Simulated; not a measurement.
# 1T-ZrS2 bilayer (AA) in a perpendicular field, part 3 of 3

Wanted: the out-of-plane response of the 1T-ZrS2 bilayer (AA). A positive field points along +c.

Plane-wave DFT, PBE-D3(BJ), built-in PAW.

So far. Step 10 (Atoms held, field 0.3 V/Å): The dipole is 0.182 e·Å, and the gap 0.813 eV.

### Step 11. Atoms held, field -0.3 V/Å

input.yaml reads:

```yaml
crystal:
  lattice:
    - [3.6408520221, 0.0, 0.0]
    - [-1.8204260111, 3.1530703426, 0.0]
    - [0.0, 0.0, 26.668657843]
  atoms:
    - { symbol: S, position: [0.6666666667, 0.3333333333, 0.3374748011] }
    - { symbol: Zr, position: [0.0, 0.0, 0.3922892593] }
    - { symbol: S, position: [0.3333333333, 0.6666666667, 0.4470019883] }
    - { symbol: S, position: [0.6666666667, 0.3333333333, 0.5529980117] }
    - { symbol: Zr, position: [0.0, 0.0, 0.6077107407] }
    - { symbol: S, position: [0.3333333333, 0.6666666667, 0.6625251989] }
kpoints:
  mp_grid: { grid: [18, 18, 1] }
  band_path:
    path: [[0, 0, 0], [0.5, 0, 0], [0.33333333, 0.33333333, 0], [0, 0, 0]]
    npoints: 16
hamiltonian:
  xc: pbe
  dispersion: d3bj
scf:
  occupations: { method: fermi_dirac, width: 0.02585 }
  convergence: { dr2_threshold: 1.0e-10 }
efield:
  axis: 3
  dipole_correction: true
  ramp_position: 0.9504
  ramp_width: 0.0991
  amplitude: -0.3
output:
  write_potential: true
  write_density: true
  volumetric_format: npy
```

On the command line:

```bash
dft run input.yaml --threads 4 --pin off --max-ram 8192MiB --backend cpu --events-out ev --progress --plain --runs-dir out
```

Numbers of over 12 decimals in the logs are rounded to 6 here.

What it wrote:

```text
[...]
Crystal: 6 atoms, lattice volume = 306.153 Å³
Basis set: ecut = 420 eV, 5909 PW (Γ)
Bands: 30, of which v1, the nominal top of the filled ones, is band 24 counted from 1 (23 counted from 0)
Symmetry: 6 space group operations
k-points: 37 of 324 (time reversal used)
[...]
k-point 0: bands = [... 20 lower, -0.6376, -0.6376, -0.3402, -0.3402, 1.0768, 1.0768, 1.3547, 1.3547, ... 2 higher]
  k-point 1: bands = [... 20 lower, -0.7386, -0.7083, -0.5569, -0.4387, 1.1208, 1.1970, 1.3997, 1.4755, ... 2 higher]
  k-point 2: bands = [... 20 lower, -1.0964, -0.9671, -0.6629, -0.6140, 1.1414, 1.4209, 1.4820, 1.7601, ... 2 higher]
  k-point 36: bands = [... 20 lower, -2.3024, -2.1990, -2.1229, -1.8525, 1.8439, 2.1283, 2.5128, 2.5350, ... 2 higher]
[key lines of the parts left out:]
SCF converged after 14 iterations
Free energy (F): -11987.057594 eV
Fermi energy:    0.053940 eV
Dipole field:    D = -0.107733 V/Å  (p = -0.182274 e·Å, saw-weighted, corrected)
```

Wall time 18 s (4 threads of Arm Neoverse V1, shared host); peak memory 0.75 GiB.

The dipole is -0.182 e·Å, and the gap 0.813 eV.

### Step 12. Atoms held, field 0.4 V/Å

Changes to input.yaml since step 11:

```diff
@@ -26,5 +26,5 @@
   dipole_correction: true
-  ramp_position: 0.9504
-  ramp_width: 0.0991
-  amplitude: -0.3
+  ramp_position: 0.9156
+  ramp_width: 0.1687
+  amplitude: 0.4
 output:
```

What it wrote:

```text
[...]
Crystal: 6 atoms, lattice volume = 306.153 Å³
Basis set: ecut = 420 eV, 5909 PW (Γ)
Bands: 30, of which v1, the nominal top of the filled ones, is band 24 counted from 1 (23 counted from 0)
Symmetry: 6 space group operations
k-points: 37 of 324 (time reversal used)
[...]
k-point 0: bands = [... 20 lower, -0.6835, -0.6835, -0.2975, -0.2975, 1.0301, 1.0301, 1.3988, 1.3988, ... 2 higher]
  k-point 1: bands = [... 20 lower, -0.7842, -0.6988, -0.5158, -0.3962, 1.0741, 1.1503, 1.4437, 1.5196, ... 2 higher]
  k-point 2: bands = [... 20 lower, -1.0577, -1.0120, -0.6210, -0.5976, 1.0946, 1.4351, 1.4649, 1.8043, ... 2 higher]
  k-point 36: bands = [... 20 lower, -2.3334, -2.1734, -2.0714, -1.8226, 1.7979, 2.1716, 2.4727, 2.4945, ... 2 higher]
[key lines of the parts left out:]
SCF converged after 13 iterations
Free energy (F): -11987.078864 eV
Fermi energy:    0.052960 eV
Dipole field:    D = 0.143713 V/Å  (p = 0.243148 e·Å, saw-weighted, corrected)
```

Wall time 18 s (4 threads); peak memory 0.75 GiB.

The dipole is 0.243 e·Å, and the gap 0.726 eV.

### Step 13. Single point, field -0.4 V/Å

Changes to input.yaml since step 12:

```diff
@@ -28,3 +28,3 @@
   ramp_width: 0.1687
-  amplitude: 0.4
+  amplitude: -0.4
 output:
```

What it wrote:

```text
[...]
Crystal: 6 atoms, lattice volume = 306.153 Å³
Basis set: ecut = 420 eV, 5909 PW (Γ)
Bands: 30, of which v1, the nominal top of the filled ones, is band 24 counted from 1 (23 counted from 0)
Symmetry: 6 space group operations
k-points: 37 of 324 (time reversal used)
[...]
k-point 0: bands = [... 20 lower, -0.6842, -0.6842, -0.2982, -0.2982, 1.0294, 1.0294, 1.3981, 1.3981, ... 2 higher]
  k-point 1: bands = [... 20 lower, -0.7849, -0.6995, -0.5165, -0.3969, 1.0734, 1.1496, 1.4431, 1.5189, ... 2 higher]
  k-point 2: bands = [... 20 lower, -1.0584, -1.0127, -0.6217, -0.5982, 1.0939, 1.4344, 1.4642, 1.8036, ... 2 higher]
  k-point 36: bands = [... 20 lower, -2.3341, -2.1741, -2.0721, -1.8232, 1.7972, 2.1710, 2.4720, 2.4939, ... 2 higher]
[key lines of the parts left out:]
SCF converged after 13 iterations
Free energy (F): -11987.078864 eV
Fermi energy:    0.052277 eV
Dipole field:    D = -0.143711 V/Å  (p = -0.243146 e·Å, saw-weighted, corrected)
```

It took 18 s on 4 threads; peak memory 0.75 GiB.

The dipole is -0.243 e·Å, and the gap 0.726 eV.

### Step 14. Response, atoms held

This step: plane-wave DFT, PBE-D3(BJ), built-in PAW; response to a field along the normal, atoms held.

The dipoles give the slope, and the difference of two potentials shows where the field is screened.

This step gave:

| Property | Result |
| --- | --- |
| equivalent conductor thickness p/(ε₀AE) | 9.571 Å |
| distance between the outer atoms | 8.669 Å |

The dipole of the cell by applied field:

| applied field (V/Å) | dipole of the cell (e·Å) |
| --- | --- |
| -0.400 | -0.243 |
| -0.300 | -0.182 |
| -0.200 | -0.121 |
| -0.100 | -0.0607 |
| -0.050 | -0.0304 |
| 0.000 | 1.6e-6 |
| 0.050 | 0.0304 |
| 0.100 | 0.0607 |
| 0.200 | 0.121 |
| 0.300 | 0.182 |
| 0.400 | 0.243 |

Local field over the applied field, running mean. From the potentials at -0.05 and 0.05 V/Å; running mean over 2.8 Å. Table of local field over applied field by z:

| z (Å) | local field over applied field |
| --- | --- |
| 4.5 | 0.999 |
| 5.0 | 0.997 |
| 5.5 | 0.991 |
| 6.0 | 0.972 |
| 6.5 | 0.924 |
| 7.0 | 0.824 |
| 7.5 | 0.676 |
| 8.0 | 0.514 |
| 8.5 | 0.352 |
| 9.0 | 0.214 |
| 9.5 | 0.115 |
| 10.0 | 0.0669 |
| 10.5 | 0.0548 |
| 11.0 | 0.0654 |
| 11.5 | 0.107 |
| 12.0 | 0.172 |
| 12.5 | 0.236 |
| 13.0 | 0.270 |
| 13.5 | 0.274 |
| 14.0 | 0.251 |
| 14.5 | 0.196 |
| 15.0 | 0.128 |
| 15.5 | 0.0759 |
| 16.0 | 0.0554 |
| 16.5 | 0.0601 |
| 17.0 | 0.0934 |
| 17.5 | 0.175 |
| 18.0 | 0.302 |
| 18.5 | 0.459 |
| 19.0 | 0.622 |
| 19.5 | 0.777 |
| 20.0 | 0.897 |
| 20.5 | 0.961 |
| 21.0 | 0.987 |
| 21.5 | 0.996 |
| 22.0 | 0.999 |
| 22.5 | 1.000 |

The induced electron density oscillates, so the rows of the table below give means over windows of 2.82 Å about each position, cut where the curve ends. Its maxima inside the range that stand out by 2 % of the span (Å: e/Å³ per V/Å): 8.1: 0.00382, 11.0: 5.3e-4, 14.1: 0.00248, 16.7: 5.6e-4. Its minima: 9.9: -5.6e-4, 12.6: -0.00248, 15.7: -5.3e-4, 18.5: -0.00382.

Electrons, planar mean, per unit field. The induced electron density by z; means over each step:

| z (Å) | induced electron density (e/Å³ per V/Å) |
| --- | --- |
| 5.41 | 9.4e-5 |
| 8.23 | 0.00180 |
| 11.05 | -3.2e-4 |
| 13.87 | 3.3e-4 |
| 16.69 | -3.1e-4 |
| 19.51 | -0.00158 |
| 22.33 | -1.2e-5 |

The smaller of the gaps on the path and on the k-mesh, counted as 0 under 0.03 eV. The gap by applied field:

| applied field (V/Å) | gap (eV) |
| --- | --- |
| -0.400 | 0.726 |
| -0.300 | 0.814 |
| -0.200 | 0.898 |
| -0.100 | 0.973 |
| -0.050 | 1.000 |
| 0.000 | 1.01 |
| 0.050 | 1.000 |
| 0.100 | 0.973 |
| 0.200 | 0.898 |
| 0.300 | 0.814 |
| 0.400 | 0.726 |

By hand: between -0.05 and 0.05 V/Å the dipole changes by 0.06073 e·Å, a slope of 0.6073 e·Å²/V. A perfect conductor of thickness t has p = ε₀AEt, so t = 180.95 × 0.6073 / 11.480 = 9.57 Å (e/ε₀ = 180.95 V·Å, A in Å²).

The induced dipole is that of a conductor 9.57 Å thick.

### Step 15. Outcome

```
gap without field                          : 1.01 eV
ionisation energy, upper face              : 6.38 eV
electron affinity, upper face              : 5.37 eV
equivalent conductor thickness, atoms held : 9.57 Å
```

**Reading.** The induced dipole equals that of a perfect conductor 9.57 Å thick, while the outer atoms lie 8.67 Å apart; an out-of-plane ε follows only once a thickness t is chosen, by 1 − 1/ε = 9.57 Å / t. The gap goes from 1.01 eV to 0.73 eV at -0.4 V/Å. With the field reversed the gap is 0.73 eV at 0.4 V/Å. Semilocal functionals give gaps that are too small, and excitons are not included. Spin-orbit coupling is left out.

[Logs are printed without paths, hosts, clocks, repeated set-up lines and the standing remarks that a program may print on its own settings, such as how far it seeks lower states.]

[Hosts, paths, dates, database ids (printed as entryN), source tags and the programs' standing remarks are cut or masked in the printed files.]

[Maps of the electrostatic potential energy from the program leave out the sawtooth potential of an applied field or a dipole correction, so their vacuum need not be flat; planar profiles and work functions include it.]
